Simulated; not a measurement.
Entries from a set of simulations; values are calculated unless marked as measured.

### Electron–phonon scattering in Ir(100) film of 2 layers

The cell holds 2 atoms: 2 Ir. Its edges and angles: a = 2.660 Å, b = 2.660 Å, c = 27.640 Å, α = 90.0°, β = 90.0°, γ = 90.0°. It derives from Ir. Vacuum lies along c.

```xyz
2
Lattice="2.6597 0.0000 0.0000 0.0000 2.6597 0.0000 0.0000 0.0000 27.6400" Properties=species:S:1:pos:R:3
Ir    0.0000    0.0000    5.5535
Ir    1.3299    1.3299    7.3665
```

* method: DFT PBE, scalar-relativistic, plane waves, PAW; PAW set soft_1
* program: unnamed code
* settings of one run: cutoff 420 eV, 12×12×1 k-mesh, Methfessel-Paxton occupations, smearing width 0.2 eV, 16×16×1 scattering mesh, 4×4×1 q-mesh, PAW set soft 1
* cost: 8 runs, 9.3 min in all on 4 threads of Arm Neoverse V1, shared host (the runs of this entry)
* notes: Values taken over the cell’s volume include its vacuum. The program’s warnings: eigensolver not converged and symmetry narrowed by fft grid. No spin–orbit coupling, which matters for Ir. The structure is a hand-built model. By the run’s own test, which takes the component that moves most, the resistivity at 300 K moves by 9 % between its two finest scattering meshes, so it is not converged. In the run quoted no mode is imaginary at the wavevectors of the 4×4×1 mesh; wavevectors off that mesh are interpolated. Only scattering by harmonic phonons counts; impurities, grain boundaries and thermal expansion are left out. The structure was built by hand as an ordered model, and its stability against other phases was not tested.
* run: PBE, q 4×4×1, k 12×12×1, scattering 16×16×1
* coupling constant λ: 0.545
* log mean phonon energy ħω_log: 10.9 meV
* states at the Fermi level: 2.41 states/eV/spin/cell
* sheet resistance at 300 K: 202 Ω per square
* change between its two finest scattering meshes: λ 15 %, resistivity at 300 K 9 %
* time of that run: 5.3 min

On the last rung that gave a resistivity at the base settings (q 4×4×1, k 12×12×1, scattering 16×16×1), Ir(100) film of 2 layers has λ = 0.54 and a phonon-limited sheet resistance of 202 Ω per square at 300 K.

[Logs are printed without paths, hosts, clocks, repeated set-up lines and the standing remarks that a program may print on its own settings, such as how far it seeks lower states.]

[Hosts, paths, dates, database ids (printed as entryN), source tags and the programs' standing remarks are cut or masked in the printed files.]
